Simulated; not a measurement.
# Simulated STM of Mo(100)-p(2x2)-Sb, bridge site

Wanted: filled- and empty-state images of Mo(100)-p(2x2)-Sb, bridge site.

Calculated with an electronic-structure code; plane-wave DFT, LDA, built-in PAW, in the first sound run; inputs show where later runs differ.

## 1. Starting point

The cell holds 21 atoms: 20 Mo and 1 Sb. Its edges and angles: a = 6.300 Å, b = 6.300 Å, c = 25.839 Å, α = 90.0°, β = 90.0°, γ = 90.0°. Vacuum lies along c.

## 2. Relaxing the slab

The structure is relaxed first, because levels and dipoles at a surface follow the positions of the outer atoms.

input.yaml

```yaml
crystal:
  lattice:
    - [6.3, 0.0, 0.0]
    - [0.0, 6.3, 0.0]
    - [0.0, 0.0, 25.839226457]
  atoms:
    - { symbol: Mo, position: [0.0, 0.0, 0.328957216] }
    - { symbol: Mo, position: [0.0, 0.5, 0.328957216] }
    - { symbol: Mo, position: [0.5, 0.0, 0.328957216] }
    - { symbol: Mo, position: [0.5, 0.5, 0.328957216] }
    - { symbol: Mo, position: [0.25, 0.25, 0.3899110531] }
    - { symbol: Mo, position: [0.25, 0.75, 0.3899110531] }
    - { symbol: Mo, position: [0.75, 0.25, 0.3899110531] }
    - { symbol: Mo, position: [0.75, 0.75, 0.3899110531] }
    - { symbol: Mo, position: [0.0, 0.0, 0.4508648902] }
    - { symbol: Mo, position: [0.0, 0.5, 0.4508648902] }
    - { symbol: Mo, position: [0.5, 0.0, 0.4508648902] }
    - { symbol: Mo, position: [0.5, 0.5, 0.4508648902] }
    - { symbol: Mo, position: [0.25, 0.25, 0.5118187273] }
    - { symbol: Mo, position: [0.25, 0.75, 0.5118187273] }
    - { symbol: Mo, position: [0.75, 0.25, 0.5118187273] }
    - { symbol: Mo, position: [0.75, 0.75, 0.5118187273] }
    - { symbol: Mo, position: [0.0, 0.0, 0.5727725644] }
    - { symbol: Mo, position: [0.0, 0.5, 0.5727725644] }
    - { symbol: Mo, position: [0.5, 0.0, 0.5727725644] }
    - { symbol: Mo, position: [0.5, 0.5, 0.5727725644] }
    - { symbol: Sb, position: [0.25, 0.0, 0.671042784] }
kpoints:
  mp_grid: { grid: [5, 5, 1] }
hamiltonian:
  xc: lda
scf:
  occupations: { method: fermi_dirac, width: 0.1 }
  convergence: { dr2_threshold: 1.0e-08 }
efield:
  axis: 3
  dipole_correction: true
  ramp_position: 0.97
  ramp_width: 0.06
relax:
  f_tol: 0.015
  max_steps: 90
  constraints: [{ sites: [0, 1, 2, 3, 4, 5, 6, 7] }]
output:
  write_potential: true
  write_density: true
  volumetric_format: npy
```

Started as:

```
$ dft run input.yaml --threads 4 --pin off --max-ram 12288MiB --backend cpu --events-out ev --progress --plain --runs-dir out
```

Numbers of over 12 decimals in the logs are rounded to 6 here.

What it wrote:

```text
Engine: dft, aarch64-unknown-linux-gnu
Pseudopotentials: kind: paw
Pseudopotential: Mo, paw, valence charge 14, recommended cutoff 420 eV (normal), Mo.paw
Pseudopotential: Sb, paw, valence charge 15, recommended cutoff 420 eV (normal), Sb.paw
Functional definition: SPW92
  exchange = slater_x
  correlation = pw_c
Crystal: 21 atoms, lattice volume = 1025.559 Å³
Basis set: ecut = 420 eV, 20059 PW (Γ)
Bands: 177, of which v1, the nominal top of the filled ones, is band 148 counted from 1 (147 counted from 0)
Symmetry: 4 space group operations
Space group: Pmm2 (ITA 25), of the structure as read, at distance tolerance 1.0e-4 Å
k-points: 9 of 25
Non-local potential: Mo, projectors of the file, l = 0: 3, l = 1: 2, l = 2: 2, l = 3: 1
Non-local potential: Sb, projectors of the file, l = 0: 2, l = 1: 2, l = 2: 2, l = 3: 2
PAW form: soft (Blöchl's): semilocal exchange-correlation on the pseudo side does not see the compensation charge
PAW frozen core: Mo, regenerated for the run's functional, and the local potential with it (the file was generated under x = pbe(κ = 0.804, μ = 0.219515), c = pbe(β = 0.066725))
PAW frozen core: Sb, regenerated for the run's functional, and the local potential with it (the file was generated under x = pbe(κ = 0.804, μ = 0.219515), c = pbe(β = 0.066725))
PAW one-centre angular grid: Mo, 590 points (default); XC on 64 Gauss nodes
PAW one-centre angular grid: Sb, 590 points (default); XC on 64 Gauss nodes
Initial density: superposition of atomic densities (neutral atoms: chi_scale 0, normalization atom), corrected by the library's trained network
Initial wavefunctions: pseudopotential atomic-orbital guess
Functional: x = slater, c = lda
SCF iter   1: F=—  HF=-103173.488979 eV  |F-HF|=—  |Δ(HF+E_count)|=         —  Δρ=9.08e-3  dr2=4.52e0  ethr=1.77e-3  p=-0.065 e·Å  D=-1.15e-2 V/Å  ΔV_dip=0.30 eV  dr2_dipole=3.13e-1  V_vac-E_F(+/−)=4.59/4.29 eV  ⟨swp⟩=10.2  Hψ=7921  notcnv=0
efield: sawtooth ramp at fractional position 0.9700 (set: `efield.ramp_position`, or a place that a band, a saddle search or an elastic batch's reference lends), width 0.0600; the density the first Hamiltonian is built on has a dipole p = -0.065 e·Å; the dipole correction subtracts the counter field D = -1.15e-2 V/Å, which shifts the + side's vacuum level by +0.30 eV against the − side's; the planar-averaged density in the ramp window peaks in size at 1.3e-5 e/Å³
preconditioner: auto → LDOS  [metal: Δε(μ)=0.003 eV  Ē_g=3.586 eV  σ=0.100 eV  W_gap=0.01  n_scr=174 (ndim 8)  ℏωp=13.0 eV  f_vac=0.572  D(μ)=26.82/eV (n_scr^D=156)  β→1.0]
SCF iter   2: F=—  HF=-103173.290027 eV  |F-HF|=—  |Δ(HF+E_count)|=   1.99e-1  Δρ=5.39e-3  dr2=7.84e-1  ethr=1.53e-3  p=-0.195 e·Å  D=-3.43e-2 V/Å  ΔV_dip=0.89 eV  dr2_dipole=1.23e-1  V_vac-E_F(+/−)=5.15/4.26 eV  ⟨swp⟩=2.2  Hψ=2228  notcnv=0
SCF iter   3: F=—  HF=-103173.223359 eV  |F-HF|=—  |Δ(HF+E_count)|=   6.67e-2  Δρ=1.94e-3  dr2=7.68e-2  ethr=2.66e-4  p=-0.157 e·Å  D=-2.76e-2 V/Å  ΔV_dip=0.71 eV  dr2_dipole=5.08e-6  V_vac-E_F(+/−)=4.99/4.28 eV  ⟨swp⟩=2.3  Hψ=2326  notcnv=0
SCF iter   4: F=—  HF=-103173.215754 eV  |F-HF|=—  |Δ(HF+E_count)|=   7.61e-3  Δρ=4.05e-4  dr2=5.96e-3  ethr=2.60e-5  p=-0.157 e·Å  D=-2.78e-2 V/Å  ΔV_dip=0.72 eV  dr2_dipole=1.44e-4  V_vac-E_F(+/−)=5.00/4.28 eV  ⟨swp⟩=2.0  Hψ=2254  notcnv=0
SCF iter   5: F=—  HF=-103173.215493 eV  |F-HF|=—  |Δ(HF+E_count)|=   2.61e-4  Δρ=1.02e-4  dr2=3.47e-4  ethr=2.02e-6  p=-0.157 e·Å  D=-2.78e-2 V/Å  ΔV_dip=0.72 eV  dr2_dipole=9.38e-5  V_vac-E_F(+/−)=5.01/4.29 eV  ⟨swp⟩=2.0  Hψ=2104  notcnv=0
SCF iter   6: F=—  HF=-103173.215490 eV  |F-HF|=—  |Δ(HF+E_count)|=   2.56e-6  Δρ=3.18e-5  dr2=3.45e-5  ethr=1.18e-7  p=-0.156 e·Å  D=-2.76e-2 V/Å  ΔV_dip=0.71 eV  dr2_dipole=4.95e-6  V_vac-E_F(+/−)=5.01/4.29 eV  ⟨swp⟩=2.2  Hψ=2292  notcnv=0
SCF iter   7: F=—  HF=-103173.215489 eV  |F-HF|=—  |Δ(HF+E_count)|=   1.14e-6  Δρ=1.29e-5  dr2=6.14e-6  ethr=1.17e-8  p=-0.156 e·Å  D=-2.75e-2 V/Å  ΔV_dip=0.71 eV  dr2_dipole=4.84e-7  V_vac-E_F(+/−)=5.01/4.30 eV  ⟨swp⟩=2.1  Hψ=2204  notcnv=0
SCF iter   8: F=—  HF=-103173.214970 eV  |F-HF|=—  |Δ(HF+E_count)|=   5.20e-4  Δρ=4.73e-6  dr2=7.37e-7  ethr=2.08e-9  p=-0.156 e·Å  D=-2.74e-2 V/Å  ΔV_dip=0.71 eV  dr2_dipole=6.64e-9  V_vac-E_F(+/−)=5.01/4.30 eV  ⟨swp⟩=2.4  Hψ=2249  notcnv=0
SCF iter   9: F=—  HF=-103173.214970 eV  |F-HF|=—  |Δ(HF+E_count)|=   3.49e-7  Δρ=2.46e-6  dr2=2.43e-7  ethr=2.50e-10  p=-0.155 e·Å  D=-2.74e-2 V/Å  ΔV_dip=0.71 eV  dr2_dipole=2.49e-9  V_vac-E_F(+/−)=5.01/4.30 eV  ⟨swp⟩=3.6  Hψ=3127  notcnv=0
SCF iter  10: F=—  HF=-103173.214970 eV  |F-HF|=—  |Δ(HF+E_count)|=  7.13e-10  Δρ=8.89e-7  dr2=4.72e-8  ethr=8.23e-11  p=-0.155 e·Å  D=-2.74e-2 V/Å  ΔV_dip=0.71 eV  dr2_dipole=7.70e-10  V_vac-E_F(+/−)=5.01/4.30 eV  ⟨swp⟩=2.7  Hψ=2807  notcnv=0
SCF iter  11: F=-103173.214970 eV  HF=-103173.214970 eV  |F-HF|=1.21e-9  |Δ(HF+E_count)|=   1.59e-9  Δρ=3.51e-7  dr2=3.24e-9  ethr=3.39e-12  p=-0.155 e·Å  D=-2.74e-2 V/Å  ΔV_dip=0.71 eV  dr2_dipole=8.18e-11  V_vac-E_F(+/−)=5.01/4.30 eV  ⟨swp⟩=10.7  Hψ=11015  notcnv=0
SCF 1 converged in 11 iterations: F = -103173.214970 eV  dr2 = 3.24e-9
  greatest PAW one-centre occupation: 0.999 electrons in one spin orbital (limit 2), on the Mo atom at site 15 (counted from 0), in its partial waves of l = 0
relax step   1: F+E_penalty+E_count = -103173.21496994 eV  Δ(F+E_penalty+E_count) = +0.000e0 eV  max|allowed force component| = 2.935e0 eV/Å  Δτ_max = 0.0000 Å  (11 SCF iters, accepted)
Initial density: handed on by an earlier stage of this run
Initial wavefunctions: those handed on with the density
iter 1 solved again at ethr=6.80e-4 eV; its pass at ethr=3.10e-3 eV (dr2=2.01e0 eV) is discarded
SCF iter   1: F=—  HF=-103174.220560 eV  |F-HF|=—  |Δ(HF+E_count)|=         —  Δρ=6.28e-3  dr2=2.30e0  ethr=6.80e-4  p=-0.155 e·Å  D=-2.74e-2 V/Å  ΔV_dip=0.71 eV  dr2_dipole=5.26e-1  V_vac-E_F(+/−)=5.02/4.31 eV  ⟨swp⟩=1.6  Hψ=5044  notcnv=0
efield: sawtooth ramp at fractional position 0.9700 (set: `efield.ramp_position`, or a place that a band, a saddle search or an elastic batch's reference lends), width 0.0600; the density the first Hamiltonian is built on has a dipole p = -0.155 e·Å; the dipole correction subtracts the counter field D = -2.74e-2 V/Å, which shifts the + side's vacuum level by +0.71 eV against the − side's; the planar-averaged density in the ramp window peaks in size at 1.4e-6 e/Å³
[...]
SCF iter   1: F=—  HF=-103175.024152 eV  |F-HF|=—  |Δ(HF+E_count)|=         —  Δρ=1.81e-4  dr2=3.64e-4  ethr=6.42e-6  p=-0.131 e·Å  D=-2.31e-2 V/Å  ΔV_dip=0.60 eV  dr2_dipole=1.11e-5  V_vac-E_F(+/−)=4.91/4.31 eV  ⟨swp⟩=2.0  Hψ=2159  notcnv=0
efield: sawtooth ramp at fractional position 0.9700 (set: `efield.ramp_position`, or a place that a band, a saddle search or an elastic batch's reference lends), width 0.0600; the density the first Hamiltonian is built on has a dipole p = -0.131 e·Å; the dipole correction subtracts the counter field D = -2.31e-2 V/Å, which shifts the + side's vacuum level by +0.60 eV against the − side's; the planar-averaged density in the ramp window peaks in size at 2.0e-6 e/Å³
preconditioner: auto → LDOS  [metal: Δε(μ)=0.015 eV  Ē_g=3.803 eV  σ=0.100 eV  W_gap=0.04  n_scr=174 (ndim 8)  ℏωp=13.0 eV  f_vac=0.590  D(μ)=22.82/eV (n_scr^D=124)  β→1.0]
SCF iter   2: F=—  HF=-103175.024117 eV  |F-HF|=—  |Δ(HF+E_count)|=   3.50e-5  Δρ=8.41e-5  dr2=1.59e-4  ethr=1.23e-7  p=-0.131 e·Å  D=-2.31e-2 V/Å  ΔV_dip=0.60 eV  dr2_dipole=6.62e-7  V_vac-E_F(+/−)=4.91/4.31 eV  ⟨swp⟩=3.2  Hψ=3282  notcnv=0
SCF iter   3: F=—  HF=-103175.024103 eV  |F-HF|=—  |Δ(HF+E_count)|=   1.40e-5  Δρ=3.00e-5  dr2=2.34e-5  ethr=5.39e-8  p=-0.131 e·Å  D=-2.31e-2 V/Å  ΔV_dip=0.60 eV  dr2_dipole=1.74e-7  V_vac-E_F(+/−)=4.91/4.31 eV  ⟨swp⟩=2.4  Hψ=2597  notcnv=0
SCF iter   4: F=—  HF=-103175.023585 eV  |F-HF|=—  |Δ(HF+E_count)|=   5.18e-4  Δρ=5.72e-6  dr2=5.56e-7  ethr=7.94e-9  p=-0.131 e·Å  D=-2.31e-2 V/Å  ΔV_dip=0.60 eV  dr2_dipole=4.38e-9  V_vac-E_F(+/−)=4.91/4.31 eV  ⟨swp⟩=2.6  Hψ=2494  notcnv=0
SCF iter   5: F=—  HF=-103175.023585 eV  |F-HF|=—  |Δ(HF+E_count)|=   6.72e-8  Δρ=1.54e-6  dr2=4.90e-8  ethr=1.89e-10  p=-0.131 e·Å  D=-2.31e-2 V/Å  ΔV_dip=0.60 eV  dr2_dipole=3.16e-11  V_vac-E_F(+/−)=4.91/4.31 eV  ⟨swp⟩=3.0  Hψ=3089  notcnv=0
SCF iter   6: F=-103175.023585 eV  HF=-103175.023585 eV  |F-HF|=1.46e-11  |Δ(HF+E_count)|=   1.65e-8  Δρ=5.44e-7  dr2=5.47e-9  ethr=3.39e-12  p=-0.131 e·Å  D=-2.31e-2 V/Å  ΔV_dip=0.60 eV  dr2_dipole=2.94e-11  V_vac-E_F(+/−)=4.91/4.31 eV  ⟨swp⟩=10.4  Hψ=11714  notcnv=0
SCF 12 converged in 6 iterations: F = -103175.023585 eV  dr2 = 5.47e-9
relax step  12: F+E_penalty+E_count = -103175.02358495 eV  Δ(F+E_penalty+E_count) = -6.743e-5 eV  max|allowed force component| = 6.804e-3 eV/Å  Δτ_max = 0.0039 Å  (6 SCF iters, accepted)
NSCF: frozen V_eff on 9 k-points
the band table was solved once a step of the walk had ended and its energy, with any forces and stress, was formed, with the checks that follow a solve (6078 applications of the Hamiltonian). They found nothing against the state; the energy, forces and stress were not computed again (output.eigenvalues in the input reference)
WARN: The output density's exchange-correlation potential varies sharply where the density is thin. Do not read a vacuum level from v_tot or v_xc, or from such a field of the output density. On a cell that repeats whose density bears no net charge and no dipole along the vacuum's axis use v_es (v_loc + v_h of the components); under efield.dipole_correction with no amplitude use v_es + v_field, which holds any externa [...]
SCF converged after 6 iterations
Free energy (F): -103175.023585 eV
Harris-Foulkes:  -103175.023585 eV  (|F-HF|=1.46e-11)
Internal energy: -103174.289686 eV  (E = F + TS)
E sigma→0 (E₀):  -103174.656636 eV
Entropy (-TS):   -0.733899 eV (-34.948 meV/atom)
Fermi energy:    3.569428 eV
Dipole field:    D = -0.023096 V/Å  (p = -0.130899 e·Å, saw-weighted, corrected)
Work function:   Φ+ = 4.9072 eV   Φ− = 4.3104 eV
Levels:          The Fermi level and band energies are counted from a zero that moves with the ramp; work functions are not
--- Per-component energies (eV) ---
  E_band       = -6171.854564
  E_kinetic    = 9018.943923
  E_local      = -414164.064310  (includes V_loc(G=0)·N_el)
  E_nonlocal   = 3340.103905
  E_hartree    = 201867.536252
  E_xc         = -3765.588601
  E_vxc        = -4643.509264  (∫ρ·V_xc dr)
  E_paw        = -66219.567511  (= ΣΔE_a)
  E_vpaw       = -3450.966288  (= ΣTr[D̂ρ^β])
  E_aug_tail   = 0.000606  (compensation charges beyond the density's cutoff)
  E_efield     = 0.001512  (sawtooth field / dipole correction)
  E_vefield    = -7.434357  (∫n·V_field dr)
  E_ewald      = 166738.329391
  E_core_change = 10.015148  (= ΣΔE_core)
  E_smearing   = -0.733899  (= −TS)
  E_closure    = 0.000000  (closes the sum)
  Σ components = -103175.023585   (vs F -103175.023585, Δ=0.00e0)
--- Forces (eV/Å), atoms counted from 1 ---
  atom   1  Mo     0.02207801     0.00000000     1.66771625
  atom   2  Mo    -0.00358624     0.00000000     1.72023835
  atom   3  Mo    -0.02207801     0.00000000     1.66771625
  atom   4  Mo     0.00358624     0.00000000     1.72023835
  atom   5  Mo     0.00000000     0.01845375    -1.69458988
  atom   6  Mo     0.00000000    -0.01845375    -1.69458988
  atom   7  Mo     0.00000000    -0.02629875    -1.69413854
  atom   8  Mo     0.00000000     0.02629875    -1.69413854
  atom   9  Mo    -0.00207743     0.00000000    -0.00026082
  atom  10  Mo     0.00185345     0.00000000    -0.00046094
  atom  11  Mo     0.00207743     0.00000000    -0.00026082
  atom  12  Mo    -0.00185345     0.00000000    -0.00046094
  atom  13  Mo     0.00000000    -0.00153182     0.00190615
  atom  14  Mo     0.00000000     0.00153182     0.00190615
  atom  15  Mo     0.00000000     0.00419025    -0.00306641
  atom  16  Mo     0.00000000    -0.00419025    -0.00306641
  atom  17  Mo     0.00538450     0.00000000     0.00397480
  atom  18  Mo     0.00009335     0.00000000     0.00216561
  atom  19  Mo    -0.00538450     0.00000000     0.00397480
  atom  20  Mo    -0.00009335     0.00000000     0.00216561
  atom  21  Sb     0.00000000     0.00000000    -0.00680400
  max |Σ_I F_I| component: 1.65e-4 eV/Å
--- Band table (eV; the first three rows and the last of 9) ---
  k-point 0: bands = [... 144 lower, 3.3986, 3.4843, 3.4932, 3.6550, 3.7858, 3.8806, 3.9219, 4.2464, ... 25 higher]
  k-point 1: bands = [... 144 lower, 3.5069, 3.5820, 3.5969, 3.6809, 3.8006, 3.8235, 3.8680, 4.1499, ... 25 higher]
  k-point 2: bands = [... 144 lower, 3.4260, 3.4529, 3.5015, 3.5995, 3.7242, 3.9052, 3.9298, 3.9608, ... 25 higher]
  k-point 8: bands = [... 144 lower, 3.1600, 3.2464, 3.2839, 3.3584, 3.5064, 3.5212, 3.5545, 3.5892, ... 25 higher]
--- Relaxed structure (12 steps of the walk, 11 accepted, 0 SCFs on fresh bases) ---
  F+E_penalty+E_count = -103175.02358495 eV   max|allowed force component| = 6.804e-3 eV/Å
  atoms:
    - { symbol: Mo, position: [0.0, 0.0, 0.328957216] }
    - { symbol: Mo, position: [0.0, 0.500000, 0.328957216] }
    - { symbol: Mo, position: [0.500000, 0.0, 0.328957216] }
    - { symbol: Mo, position: [0.500000, 0.500000, 0.328957216] }
    - { symbol: Mo, position: [0.250000, 0.250000, 0.389911] }
    - { symbol: Mo, position: [0.250000, 0.750000, 0.389911] }
    - { symbol: Mo, position: [0.750000, 0.250000, 0.389911] }
    - { symbol: Mo, position: [0.750000, 0.750000, 0.389911] }
    - { symbol: Mo, position: [-0.00148291, 0.0, 0.447537] }
    - { symbol: Mo, position: [-0.000812333, 0.500000, 0.448341] }
    - { symbol: Mo, position: [0.501483, 0.0, 0.447537] }
    - { symbol: Mo, position: [0.500812, 0.500000, 0.448341] }
    - { symbol: Mo, position: [0.250000, 0.247515, 0.508441] }
    - { symbol: Mo, position: [0.250000, 0.752485, 0.508441] }
    - { symbol: Mo, position: [0.750000, 0.254658, 0.509594] }
    - { symbol: Mo, position: [0.750000, 0.745342, 0.509594] }
    - { symbol: Mo, position: [-0.019377, 0.0, 0.562977] }
    - { symbol: Mo, position: [0.037134, 0.500000, 0.564589] }
    - { symbol: Mo, position: [0.519377, 0.0, 0.562977] }
    - { symbol: Mo, position: [0.462866, 0.500000, 0.564589] }
    - { symbol: Sb, position: [0.250000, 0.0, 0.641298] }
```

The job ended after 13 min (4 threads of Arm Neoverse V1, shared host; peak memory 3.6 GiB).

Step by step:

| step | energy less that of the first step (eV) | largest force component (eV/Å) |
| --- | --- | --- |
| 1 | 0.0000 | 2.9354 |
| 2 | -0.9193 | 2.3430 |
| 3 | -1.3644 | 1.1159 |
| 4 | -1.6542 | 0.3557 |
| 5 | -1.7680 | 0.2905 |
| 6 | -1.7931 | 0.1964 |
| 7 | -1.8013 | 0.0752 |
| 8 | -1.8050 | 0.0769 |
| 9 | -1.8081 | 0.0444 |
| 10 | -1.8061 | 0.1134 |
| 11 | -1.8085 | 0.0152 |
| 12 | -1.8086 | 0.0068 |

Relaxation step 10 was tried and not accepted.

The run keeps the 4 symmetry operations that it works with, so distortions that break them were not tested.

The atoms that moved most (Å):

| atom | dx | dy | dz | length |
| --- | --- | --- | --- | --- |
| Sb21 | 0.000 | 0.000 | -0.769 | 0.769 |
| Mo20 | -0.234 | 0.000 | -0.211 | 0.315 |
| Mo18 | 0.234 | 0.000 | -0.211 | 0.315 |
| Mo17 | -0.122 | 0.000 | -0.253 | 0.281 |
| Mo19 | 0.122 | 0.000 | -0.253 | 0.281 |
| Mo13 | 0.000 | -0.016 | -0.087 | 0.089 |
| Mo14 | 0.000 | 0.016 | -0.087 | 0.089 |
| Mo11 | 0.009 | 0.000 | -0.086 | 0.086 |

Final coordinates:

```cif
data_structure
_symmetry_space_group_name_H-M 'P 1'
_symmetry_Int_Tables_number 1
_cell_length_a 6.3000
_cell_length_b 6.3000
_cell_length_c 25.8392
_cell_angle_alpha 90.000
_cell_angle_beta 90.000
_cell_angle_gamma 90.000
_cell_volume 1025.56
loop_
_atom_site_label
_atom_site_type_symbol
_atom_site_fract_x
_atom_site_fract_y
_atom_site_fract_z
_atom_site_occupancy
Mo1 Mo 0.00000 0.00000 0.32896 1
Mo2 Mo 0.00000 0.50000 0.32896 1
Mo3 Mo 0.50000 0.00000 0.32896 1
Mo4 Mo 0.50000 0.50000 0.32896 1
Mo5 Mo 0.25000 0.25000 0.38991 1
Mo6 Mo 0.25000 0.75000 0.38991 1
Mo7 Mo 0.75000 0.25000 0.38991 1
Mo8 Mo 0.75000 0.75000 0.38991 1
Mo9 Mo 0.99852 0.00000 0.44754 1
Mo10 Mo 0.99919 0.50000 0.44834 1
Mo11 Mo 0.50148 0.00000 0.44754 1
Mo12 Mo 0.50081 0.50000 0.44834 1
Mo13 Mo 0.25000 0.24751 0.50844 1
Mo14 Mo 0.25000 0.75249 0.50844 1
Mo15 Mo 0.75000 0.25466 0.50959 1
Mo16 Mo 0.75000 0.74534 0.50959 1
Mo17 Mo 0.98062 0.00000 0.56298 1
Mo18 Mo 0.03713 0.50000 0.56459 1
Mo19 Mo 0.51938 0.00000 0.56298 1
Mo20 Mo 0.46287 0.50000 0.56459 1
Sb21 Sb 0.25000 0.00000 0.64130 1
```

Numbers from this step:

- energy at zero smearing: -103174.6566 eV
- work function, upper face: 4.907 eV
- work function, lower face: 4.310 eV
- dipole along the normal: -0.1309 e·Å
- step between the vacuum levels: 0.5968 eV

The relaxation took 12 steps and lowered the energy by 1.8 eV; the largest force on the free atoms ends at 0.0068 eV/Å.

The work function of the upper face is 4.91 eV.

(Part 1 of 3 ends here.)

[Logs are printed without paths, hosts, clocks, repeated set-up lines and the standing remarks that a program may print on its own settings, such as how far it seeks lower states.]

[Hosts, paths, dates, database ids (printed as entryN), source tags and the programs' standing remarks are cut or masked in the printed files.]
